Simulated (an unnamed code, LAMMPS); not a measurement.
# Molecular dynamics of liquid Li2CO3 at 1100 K (114 atoms), part 3 of 3

Wanted: a short trajectory of liquid Li2CO3 at 1100 K (114 atoms) with its pair distributions.

unnamed code; Kohn-Sham DFT, r2SCAN, PAW (set soft_2), plane waves.

The cell: 19 C, 57 O and 38 Li. The network of bonds at the start is that of the classical potential that made the cell. The Brillouin zone is sampled at Γ only, in a cell whose shortest periodic width is 11 Å.

So far, density (g/cm³): step 5 (distances and neighbours late in the run) 1.79.

## Step 6: Single point at the last frame

The last frame is solved once more, with the analyses that the dynamics left out.

Contents of input.yaml:

```yaml
crystal:
  lattice:
    - [10.9164, 0.0, 0.0]
    - [0.0, 10.9164, 0.0]
    - [0.0, 0.0, 10.9164]
  atoms:
    - { symbol: C, position: [0.87907, 0.73838, 0.8798] }
    - { symbol: O, position: [0.94501, 0.70504, 0.78136] }
    - { symbol: O, position: [0.91381, 0.82726, 0.93603] }
    - { symbol: O, position: [0.81241, 0.66951, 0.93875] }
    - { symbol: C, position: [0.01105, 0.10772, 0.66031] }
    - { symbol: O, position: [0.08723, 0.12613, 0.56991] }
    - { symbol: O, position: [0.93039, 0.18189, 0.67117] }
    - { symbol: O, position: [0.03158, 0.01461, 0.73287] }
    - { symbol: C, position: [0.23853, 0.69658, 0.93885] }
    - { symbol: O, position: [0.35281, 0.68488, 0.96917] }
    - { symbol: O, position: [0.18057, 0.60824, 0.88922] }
    - { symbol: O, position: [0.19247, 0.79986, 0.96628] }
    - { symbol: C, position: [0.4028, 0.89707, 0.30444] }
    - { symbol: O, position: [0.45858, 0.89249, 0.41522] }
    - { symbol: O, position: [0.41307, 0.00244, 0.24334] }
    - { symbol: O, position: [0.34336, 0.80748, 0.26262] }
    - { symbol: C, position: [0.23542, 0.72505, 0.50594] }
    - { symbol: O, position: [0.14567, 0.69848, 0.4241] }
    - { symbol: O, position: [0.22484, 0.79338, 0.59714] }
    - { symbol: O, position: [0.31251, 0.6413, 0.50779] }
    - { symbol: C, position: [0.02252, 0.62462, 0.16237] }
    - { symbol: O, position: [0.13822, 0.61105, 0.18371] }
    - { symbol: O, position: [0.9739, 0.53522, 0.09536] }
    - { symbol: O, position: [0.95478, 0.70619, 0.21445] }
    - { symbol: C, position: [0.06792, 0.02242, 0.15796] }
    - { symbol: O, position: [0.15505, 0.02298, 0.07013] }
    - { symbol: O, position: [0.96074, 0.98044, 0.12568] }
    - { symbol: O, position: [0.09654, 0.98521, 0.26102] }
    - { symbol: C, position: [0.43521, 0.35421, 0.98527] }
    - { symbol: O, position: [0.38337, 0.39157, 0.88779] }
    - { symbol: O, position: [0.42007, 0.24094, 0.99779] }
    - { symbol: O, position: [0.46966, 0.43073, 0.07271] }
    - { symbol: C, position: [0.54395, 0.66061, 0.68308] }
    - { symbol: O, position: [0.55323, 0.75802, 0.62587] }
    - { symbol: O, position: [0.44224, 0.627, 0.73205] }
    - { symbol: O, position: [0.64976, 0.58628, 0.69569] }
    - { symbol: C, position: [0.40725, 0.28792, 0.53475] }
    - { symbol: O, position: [0.4034, 0.23903, 0.43227] }
    - { symbol: O, position: [0.30839, 0.31028, 0.59102] }
    - { symbol: O, position: [0.5152, 0.30395, 0.58083] }
    - { symbol: C, position: [0.68745, 0.29836, 0.89472] }
    - { symbol: O, position: [0.70842, 0.40573, 0.95099] }
    - { symbol: O, position: [0.70507, 0.19873, 0.93861] }
    - { symbol: O, position: [0.67501, 0.30649, 0.77797] }
    - { symbol: C, position: [0.66565, 0.89088, 0.05477] }
    - { symbol: O, position: [0.57454, 0.91044, 0.97154] }
    - { symbol: O, position: [0.6547, 0.78676, 0.10249] }
    - { symbol: O, position: [0.69917, 0.98946, 0.11248] }
    - { symbol: C, position: [0.84327, 0.4431, 0.50871] }
    - { symbol: O, position: [0.92392, 0.44543, 0.5911] }
    - { symbol: O, position: [0.73694, 0.4002, 0.52725] }
    - { symbol: O, position: [0.86483, 0.49404, 0.41043] }
    - { symbol: C, position: [0.1838, 0.38288, 0.29419] }
    - { symbol: O, position: [0.08419, 0.41891, 0.33986] }
    - { symbol: O, position: [0.15996, 0.31709, 0.20047] }
    - { symbol: O, position: [0.29128, 0.429, 0.31008] }
    - { symbol: C, position: [0.78348, 0.21433, 0.28777] }
    - { symbol: O, position: [0.81268, 0.2781, 0.19395] }
    - { symbol: O, position: [0.86857, 0.15583, 0.33672] }
    - { symbol: O, position: [0.67184, 0.16328, 0.29512] }
    - { symbol: C, position: [0.05188, 0.35001, 0.84458] }
    - { symbol: O, position: [0.09609, 0.33629, 0.74439] }
    - { symbol: O, position: [0.09566, 0.29192, 0.94062] }
    - { symbol: O, position: [0.94663, 0.38427, 0.85893] }
    - { symbol: C, position: [0.37257, 0.0789, 0.79581] }
    - { symbol: O, position: [0.36745, 0.02391, 0.90419] }
    - { symbol: O, position: [0.46882, 0.14494, 0.78071] }
    - { symbol: O, position: [0.29072, 0.05753, 0.71761] }
    - { symbol: C, position: [0.8594, 0.85692, 0.47089] }
    - { symbol: O, position: [0.9683, 0.91097, 0.5016] }
    - { symbol: O, position: [0.79076, 0.86194, 0.36757] }
    - { symbol: O, position: [0.8154, 0.77219, 0.53945] }
    - { symbol: C, position: [0.61849, 0.55106, 0.32091] }
    - { symbol: O, position: [0.56655, 0.44478, 0.32065] }
    - { symbol: O, position: [0.55714, 0.63376, 0.3647] }
    - { symbol: O, position: [0.70518, 0.58964, 0.25906] }
    - { symbol: Li, position: [0.04443, 0.84542, 0.34268] }
    - { symbol: Li, position: [0.26115, 0.10593, 0.54929] }
    [... 30 atom lines left out ...]
    - { symbol: Li, position: [0.05393, 0.55105, 0.42884] }
    - { symbol: Li, position: [0.64759, 0.32568, 0.41504] }
    - { symbol: Li, position: [0.41669, 0.7635, 0.54089] }
    - { symbol: Li, position: [0.62434, 0.36188, 0.11022] }
    - { symbol: Li, position: [0.1413, 0.30962, 0.60299] }
    - { symbol: Li, position: [0.61433, 0.41985, 0.66011] }
kpoints:
  mp_grid: { grid: [1, 1, 1] }
hamiltonian:
  xc: r2scan
scf:
  occupations: { method: fermi_dirac, width: 0.025 }
output:
  forces: true
  stress: true
  populations: true
  dos:
    method: { smearing: { sigma: 0.15 } }
    de: 0.1
    projected: { site_lists: { C: [C], Li: [Li], O: [O] } }
  eigenvalues: true
  write_density: true
  write_potential: true
  volumetric_format: npy
```

Started as:

```bash
dft run input.yaml --threads 4 --pin off --max-ram 8192MiB --backend cpu --events-out ev --progress --plain --runs-dir out
```

What it wrote:

```text
[...]
Crystal: 114 atoms, lattice volume = 1300.883 Å³
Basis set: ecut = 500 eV, 33059 PW (Γ), exchange–correlation on 320×320×320 points (64 copies of the dense FFT grid, shifted against one another)
Bands: 380, of which v1, the nominal top of the filled ones, is band 266 counted from 1 (265 counted from 0)
Symmetry: 1 space group operations
[...]
k-points: 1
[...]
SCF iter   1: F=—  HF=-45032.159589 eV  |F-HF|=—  |Δ(HF+E_count)|=         —  Δρ=9.53e-3  dr2=1.20e0  dr2_τ=1.05e1  ethr=1.77e-3  ⟨swp⟩=6.0  Hψ=1626  notcnv=0  defer=40
[...]
SCF iter  11: F=-45034.121345 eV  HF=-45034.121345 eV  |F-HF|=3.31e-8  |Δ(HF+E_count)|=   1.37e-7  Δρ=8.42e-7  dr2=1.29e-8  dr2_τ=9.24e-10  ethr=1.88e-11  ⟨swp⟩=19.0  Hψ=3244  notcnv=0
SCF 1 converged in 11 iterations: F = -45034.121345 eV  dr2 = 1.29e-8
[...]
WARN: The input density's exchange-correlation potential varies sharply where the density is thin. Do not read a vacuum level from v_tot or v_xc, or from such a field of the output density. On a cell that repeats whose density bears no net charge and no dipole along the vacuum's axis use v_es (v_loc + v_h of the components); [...]
SCF converged after 11 iterations
Free energy (F): -45034.121345 eV
[...]
Internal energy: -45034.121345 eV  (E = F + TS)
E sigma→0 (E₀):  -45034.121345 eV
Fermi energy:    3.188834 eV
[...]
--- Forces (eV/Å), atoms counted from 1 ---
  atom   1  C      2.15435646    -5.39806856    -1.83190009
  atom   2  O     -1.94086178     0.57556253    -0.11382842
  atom   3  O      1.69628364     6.98620511    -0.25036196
  atom   4  O     -2.81216480    -2.84380495    -0.80955927
  atom   5  C      2.14592805    -1.15337228     0.05974927
  atom   6  O      1.59578268    -0.74361439    -1.36213662
  atom   7  O     -3.76109452     1.12604960     1.12804382
  atom   8  O     -1.15890564    -0.46499562     0.21286113
  atom   9  C     -0.89295355     0.54082017     1.31379548
  atom  10  O      1.00976158     0.13040103     0.45799223
  atom  11  O     -0.08847439     0.02700720    -0.06604328
  atom  12  O     -2.31465928    -1.22111827    -1.54009004
  atom  13  C      1.27288752     0.94414984     1.31708742
  atom  14  O     -0.74396125     0.25816816    -1.56557804
[...]
atom 113  Li    -0.12460877    -0.21664401    -1.27215783
  atom 114  Li     0.59732435    -0.08802324    -0.40239093
  max |Σ_I F_I| component: 2.67e-4 eV/Å
--- Stress (GPa, compression-positive) ---
        1.976519      -2.276438      -0.781945
       -2.276434       1.789585      -0.230310
       -0.781947      -0.230303       5.032336
  P = ⅓ Tr σ = 2.9328 GPa (29.328 kbar)
--- Band table (eV) ---
[...]
--- Löwdin populations: 114 sites ---
  site symbol       q [e]
     0      C      3.2804
     1      O      6.7238
     2      O      6.7009
[...]
113     Li      2.2335
  spilling = 0.009799 (of n_electrons = 532.000000)
```

Run time: 57 s. Hardware: 4 threads of Arm Neoverse V1, shared host; peak memory 3.3 GiB; 3.7 min of CPU time.

The program notes that the exchange-correlation potential is rough where the density is thin.

Read from the output:

```
free energy                                      : -45034.1213 eV
free energy per atom                             : -395.0362 eV/atom
SCF cycles                                       : 11
pressure                                         : 2.933 GPa
r.m.s. force component                           : 1.74 eV/Å
longest force                                    : 8.453 eV/Å
Fermi energy                                     : 3.189 eV
gap (highest filled to lowest empty level) : 2.359 eV
spilling of the projection                       : 0.009799
```

Neighbours are counted within 2.58 Å (O-Li), 1.73 Å (O-C), the cutoffs taken from the dynamics.

Length of the force by element and coordination:

| element | coordination | atoms | mean length of the force (eV/Å) | spread | least | most |
| --- | --- | --- | --- | --- | --- | --- |
| C | all | 19 | 4.06 | 2.25 | 0.958 | 8.45 |
| Li | all | 38 | 1.14 | 0.688 | 0.371 | 3.16 |
| Li | 2 | 2 | 0.669 | 0.252 | 0.417 | 0.920 |
| Li | 3 | 6 | 0.976 | 0.355 | 0.476 | 1.56 |
| Li | 4 | 23 | 1.25 | 0.793 | 0.371 | 3.16 |
| Li | 5 | 6 | 0.852 | 0.150 | 0.647 | 1.13 |
| Li | 6 | 1 | 2.21 | 0 | 2.21 | 2.21 |
| O | all | 57 | 2.77 | 1.47 | 0.114 | 7.19 |
| O | 2 | 3 | 2.83 | 1.77 | 0.328 | 4.08 |
| O | 3 | 21 | 2.84 | 1.21 | 0.114 | 6.04 |
| O | 4 | 27 | 2.90 | 1.65 | 1.07 | 7.19 |
| O | 5 | 6 | 1.91 | 0.872 | 0.691 | 3.35 |

Löwdin charges by element and coordination (they lack the spilled electrons, 0.046 e an atom on average):

| element | coordination | atoms | mean charge (e) | spread | least | most |
| --- | --- | --- | --- | --- | --- | --- |
| C | all | 19 | 0.698 | 0.0289 | 0.634 | 0.740 |
| Li | all | 38 | 0.789 | 0.0169 | 0.763 | 0.827 |
| Li | 2 | 2 | 0.812 | 0.0116 | 0.801 | 0.824 |
| Li | 3 | 6 | 0.808 | 0.0151 | 0.785 | 0.827 |
| Li | 4 | 23 | 0.786 | 0.0133 | 0.763 | 0.810 |
| Li | 5 | 6 | 0.778 | 0.01 | 0.765 | 0.795 |
| Li | 6 | 1 | 0.770 | 0 | 0.770 | 0.770 |
| O | all | 57 | -0.667 | 0.0576 | -0.806 | -0.557 |
| O | 2 | 3 | -0.576 | 0.0137 | -0.591 | -0.557 |
| O | 3 | 21 | -0.634 | 0.0488 | -0.747 | -0.564 |
| O | 4 | 27 | -0.695 | 0.0443 | -0.806 | -0.613 |
| O | 5 | 6 | -0.704 | 0.0371 | -0.752 | -0.651 |

States in the cell by windows of 1 eV, zero at the Fermi level; the larger projections on atomic orbitals stand beside the total:

| from (eV) | to (eV) | total | O p | C p | Li s | O s |
| --- | --- | --- | --- | --- | --- | --- |
| -14 | -12 | 0.0 | 0.0 | 0.0 | 0.0 | 0.0 |
| -12 | -11 | 2.5 | 1.4 | 0.0 | 0.1 | 0.6 |
| -11 | -10 | 16.9 | 9.7 | 0.3 | 0.8 | 4.2 |
| -10 | -9 | 23.1 | 13.7 | 1.5 | 0.8 | 5.1 |
| -9 | -8 | 55.3 | 35.9 | 11.1 | 1.1 | 6.1 |
| -8 | -7 | 43.5 | 28.0 | 10.2 | 0.6 | 4.1 |
| -7 | -6 | 10.7 | 6.8 | 2.9 | 0.1 | 0.8 |
| -6 | -5 | 8.6 | 8.0 | 0.0 | 0.3 | 0.0 |
| -5 | -4 | 51.4 | 48.8 | 0.3 | 1.4 | 0.2 |
| -4 | -3 | 68.3 | 65.9 | 0.2 | 0.9 | 0.3 |
| -3 | -2 | 44.5 | 43.4 | 0.1 | 0.3 | 0.1 |
| -2 | -1 | 17.1 | 16.7 | 0.0 | 0.1 | 0.0 |
| -1 | 0 | 0.2 | 0.1 | 0.0 | 0.0 | 0.0 |
| 0 | 1 | 0.1 | 0.0 | 0.0 | 0.0 | 0.0 |
| 1 | 2 | 2.3 | 0.8 | 0.7 | 0.3 | 0.1 |
| 2 | 3 | 7.5 | 2.2 | 2.2 | 1.8 | 0.3 |
| 3 | 4 | 14.3 | 2.8 | 3.0 | 5.3 | 0.7 |
| 4 | 5 | 25.8 | 6.8 | 8.5 | 5.5 | 0.8 |

Between -26 and -14 eV lie 111 more states.

The stored curve holds about 453 of the 532 electrons; the rest, give or take the few that broadening carries across the Fermi level, lie in deeper levels below its range.

The levels nearest the highest filled one (over half full), pooled over k-points and spins:

| level less the highest filled one (eV) | occupation |
| --- | --- |
| -0.484 | 2 |
| -0.377 | 2 |
| -0.333 | 2 |
| -0.211 | 2 |
| -0.199 | 2 |
| 0 | 2 |
| 2.36 | 0 |
| 3.26 | 0 |
| 3.55 | 0 |
| 3.75 | 0 |
| 4.02 | 0 |
| 4.37 | 0 |

Electrostatic potential energy in the ac plane at fractional y = 0.306, with atoms of C and O and Li within 0.2 Å of it. With pseudopotentials it is smooth inside the atoms' cores, unlike the true potential.

Ten even steps from '_' (-39 eV) to '@' (8 eV), each cell a mean:
```
@@##::..==@@@@@@@@@@@@%%++::==##%%@@@@%%######%%@@@@@@@@@@@@@@
@@++____::%%@@@@@@@@@@@@%%####%%@@@@%%##::__..**@@@@@@@@@@@@@@
##==::--##@@@@@@@@@@@@@@@@@@@@@@@@@@%%**______++%%@@@@@@@@@@%%
++....**%%@@@@@@@@@@@@@@@@@@@@@@@@@@@@##--__--##@@@@@@@@@@@@%%
##++==++%%@@@@@@@@@@@@%%%%@@@@@@@@@@@@++____::%%@@@@@@@@@@@@%%
%%**....==@@@@@@@@@@%%++==**%%@@@@@@@@++____::%%@@@@%%%%%%@@@@
@@##::..++@@@@@@@@@@##--..==##@@@@@@@@%%**++##@@@@%%**++**%%@@
@@@@%%####%%@@@@@@%%%%**++**%%@@@@@@@@@@@@@@@@@@@@%%**++++%%@@
@@@@%%++--==##%%**----**##%%%%++++##@@@@@@@@@@@@@@@@%%%%%%@@@@
@@@@##==..--**%%::____::++++--____::%%@@@@@@@@@@@@@@@@@@@@@@@@
@@@@%%**++**%%%%++....______..____--%%@@@@@@@@@@@@@@@@@@@@@@@@
@@@@@@%%%%%%@@@@@@%%##--____==**##%%@@@@@@@@@@@@@@@@@@@@@@@@@@
@@@@@@@@@@@@@@@@@@@@@@##++++%%@@@@@@%%##**##%%@@@@@@@@@@@@@@@@
@@@@@@@@@@@@@@@@@@@@@@@@##%%@@@@@@%%##--::==##@@@@@@@@@@@@@@@@
@@@@@@@@@@@@@@@@@@@@@@@@@@@@@@@@@@@@##==--++%%%%@@@@@@@@@@@@@@
@@@@@@@@@@%%%%@@@@@@@@@@@@@@@@@@@@@@%%%%##%%%%%%%%@@@@@@@@@@@@
@@@@@@@@%%%%%%%%@@@@@@@@@@@@@@@@@@@@@@@@@@@@%%%%%%%%@@@@@@@@%%
##%%@@%%**++##%%@@@@@@@@@@%%%%@@@@@@@@@@@@@@@@%%%%##%%@@%%%%##
**%%@@**____--%%@@@@@@@@%%%%%%@@@@@@@@@@@@@@@@%%--..--%%%%##**
%%@@@@**..__--@@@@@@@@@@@@@@@@@@@@%%%%%%%%@@@@%%::__::%%@@%%##
@@@@@@@@####@@@@@@@@@@@@@@@@@@@@@@%%##**##%%@@@@%%**%%@@@@@@@@
@@@@@@@@@@@@@@@@@@@@@@@@@@@@@@@@@@%%##**##%%@@@@@@@@@@@@@@@@@@
@@@@@@@@@@@@@@@@@@@@@@@@%%%%%%%%@@%%%%%%%%@@@@@@@@@@@@@@@@@@@@
@@@@@@%%@@@@@@@@@@@@@@%%**::==##%%@@@@%%%%@@@@@@@@@@@@@@@@@@@@
```
Columns run along a (10.9 Å; values clipped at the 3rd and 97th percentile), rows up along c (10.9 Å). Atoms in or near the plane, at fractional coordinates: C at (0.41, 0.53), O at (0.31, 0.59), O at (0.52, 0.58), C at (0.69, 0.89), O at (0.68, 0.78), O at (0.16, 0.20), O at (0.10, 0.94), Li at (0.39, 0.72), Li at (0.14, 0.60).

Valence density in the ac plane at fractional y = 0.306, with atoms of C and O and Li within 0.2 Å of it. It is the smooth field of the valence electrons, not physical close to the nuclei.

Values in e/Å³, 13 rows by 16 columns, each cell a mean:
```
0.9 4.7 2.0 0.1 0.0 0.2 1.0 1.0 0.2 0.1 0.6 0.8 0.2 0.0 0.0 0.1
0.9 2.1 0.7 0.1 0.0 0.2 0.3 0.1 0.0 0.2 1.2 1.5 0.3 0.0 0.2 0.5
0.8 2.0 0.8 0.1 0.0 0.1 0.2 0.1 0.0 0.4 3.8 3.4 0.3 0.0 0.1 0.3
0.6 3.1 1.4 0.1 0.1 0.6 3.5 0.2 0.1 0.2 1.7 1.4 0.2 0.2 0.7 0.1
0.1 0.5 2.2 0.3 1.5 2.0 0.5 0.7 1.7 0.4 0.1 0.1 0.0 0.1 0.3 0.1
0.0 0.4 2.7 0.4 3.1 4.1 1.6 2.6 5.2 1.0 0.1 0.1 0.1 0.0 0.0 0.0
0.0 0.0 0.0 0.1 0.2 0.6 1.3 0.8 0.6 0.2 0.2 0.2 0.1 0.0 0.0 0.0
0.0 0.0 0.0 0.0 0.0 0.2 0.8 0.3 0.1 0.3 3.1 0.3 0.0 0.0 0.0 0.0
0.1 0.1 0.2 0.2 0.1 0.1 0.1 0.1 0.0 0.0 0.2 0.1 0.1 0.1 0.0 0.0
0.1 0.4 1.9 1.0 0.1 0.0 0.0 0.0 0.0 0.0 0.0 0.1 0.8 1.0 0.2 0.2
0.1 0.8 4.5 2.2 0.1 0.0 0.0 0.0 0.0 0.0 0.0 0.2 2.2 3.2 0.4 0.1
0.0 0.1 0.4 0.2 0.0 0.0 0.1 0.1 0.1 0.1 0.1 0.1 0.3 0.3 0.1 0.0
0.1 0.5 0.2 0.0 0.0 0.2 1.1 1.0 0.2 0.0 0.1 0.1 0.0 0.0 0.0 0.0
```
Columns run along a (10.9 Å), rows up along c (10.9 Å). Atoms in or near the plane, at fractional coordinates: C at (0.41, 0.53), O at (0.31, 0.59), O at (0.52, 0.58), C at (0.69, 0.89), O at (0.68, 0.78), O at (0.16, 0.20), O at (0.10, 0.94), Li at (0.39, 0.72), Li at (0.14, 0.60).

Mean Löwdin charges: C +0.70, Li +0.79, O -0.67 e (they miss 0.98 % of the electrons, so they add up to more than the cell's charge).

A closer look about Li94, which has 2 bonded neighbours where the commonest count for Li is 4: 15 atoms, nearest first, numbered in the order of the input, with positions taken from that point.

| atom | x | y | z | distance (Å) | bonds | Löwdin charge (e) | Fx | Fy | Fz (eV/Å) |
| --- | --- | --- | --- | --- | --- | --- | --- | --- | --- |
| Li94 | 0.00 | 0.00 | 0.00 | 0.00 | 2 | 0.82 | -0.29 | 0.77 | 0.40 |
| O43 | -1.35 | 1.70 | 0.22 | 2.18 | 3 | -0.56 | 0.03 | -3.56 | 2.73 |
| O3 | 0.93 | -2.35 | 0.19 | 2.54 | 4 | -0.70 | 1.70 | 6.99 | -0.25 |
| Li80 | 0.51 | -1.88 | 1.67 | 2.57 | 4 | 0.79 | -1.01 | -1.10 | 1.84 |
| O48 | -1.41 | -0.58 | 2.12 | 2.61 | 3 | -0.60 | 2.85 | -1.42 | -1.25 |
| O27 | 1.44 | -0.68 | 2.26 | 2.77 | 4 | -0.70 | -0.51 | 3.74 | -0.51 |
| C45 | -1.78 | -1.66 | 1.49 | 2.85 | 3 | 0.63 | -7.88 | 1.86 | 0.65 |
| Li90 | 2.55 | -1.56 | 0.12 | 3.00 | 5 | 0.80 | 0.71 | 0.38 | -0.09 |
| O8 | 2.22 | -0.31 | -2.03 | 3.02 | 4 | -0.71 | -1.16 | -0.47 | 0.21 |
| Li84 | -3.10 | 0.46 | 0.38 | 3.16 | 5 | 0.77 | -0.71 | 0.27 | 0.14 |
| O46 | -2.77 | -1.44 | 0.58 | 3.18 | 3 | -0.75 | 3.32 | 0.72 | -0.67 |
| C41 | -1.54 | 2.79 | -0.26 | 3.20 | 3 | 0.74 | 2.56 | 3.58 | -2.56 |
| O7 | 1.11 | 1.52 | -2.70 | 3.29 | 2 | -0.56 | -3.76 | 1.13 | 1.13 |
| Li96 | 1.10 | -1.99 | -2.51 | 3.38 | 4 | 0.80 | 0.52 | -0.32 | -0.46 |
| C1 | 0.55 | -3.32 | -0.42 | 3.39 | 3 | 0.72 | 2.15 | -5.40 | -1.83 |

The column of bonds counts only the pairs O-Li within 2.58 Å, O-C within 1.73 Å; other neighbours, such as metal atoms beside each other in a compound, aren't counted, and periodic images can show an atom twice.

## Step 7: Outcome

```yaml
mean_temperature_second_half: 1431 K
temperature_swing_second_half: 151 K
mean_pressure_second_half: 1.229 GPa
slope_of_the_conserved_energy_against_time_by_least_squares: -0.1197 meV/atom/ps
free_energy_per_atom: -395.0362 eV/atom
pressure: 2.933 GPa
r_m_s_force_component: 1.74 eV/Å
spacing_of_highest_filled_and_lowest_empty_level: 2.359 eV
wall_time_of_the_3_dft_runs: 47 min
```

What this shows: Over the second half of 100 fs the temperature averages 1431 K with swings of 151 K r.m.s. The conserved energy stays within 0.83 meV/atom, peak to peak. The mean temperature of 1431 K lies well off the 1100 K of the input: without a thermostat, the energy that the start releases heats the cell. The count of bonds goes from 217 in the first frame to 207 in the last, by one set of cutoffs: 40 pairs passed out of them and 30 came within. The run spans 0.10 ps, too short for its means to be equilibrium values. With the cutoffs above, all C atoms have 3, 61 % of Li atoms have 4 and 47 % of O atoms have 4 bonded neighbours. Between filled and empty levels lie 2.36 eV (at Γ alone); a semilocal functional tends to put such gaps too low. In a disordered cell it changes from sample to sample and from frame to frame.

**Limits.** The network of bonds at the start is that of the classical potential that made the cell; in DFT 40 of its 217 bonded pairs passed out of the cutoffs and 30 came within them. The stress is far from hydrostatic: its diagonal is 2.0, 1.8, 5.0 GPa, compression counted positive. The pressure of 2.9 GPa is that of one thermal frame at a volume set beforehand, without the kinetic term.

[Logs are printed without paths, hosts, clocks, repeated set-up lines and the standing remarks that a program may print on its own settings, such as how far it seeks lower states.]

[Hosts, paths, dates, database ids (printed as entryN), source tags and the programs' standing remarks are cut or masked in the printed files.]
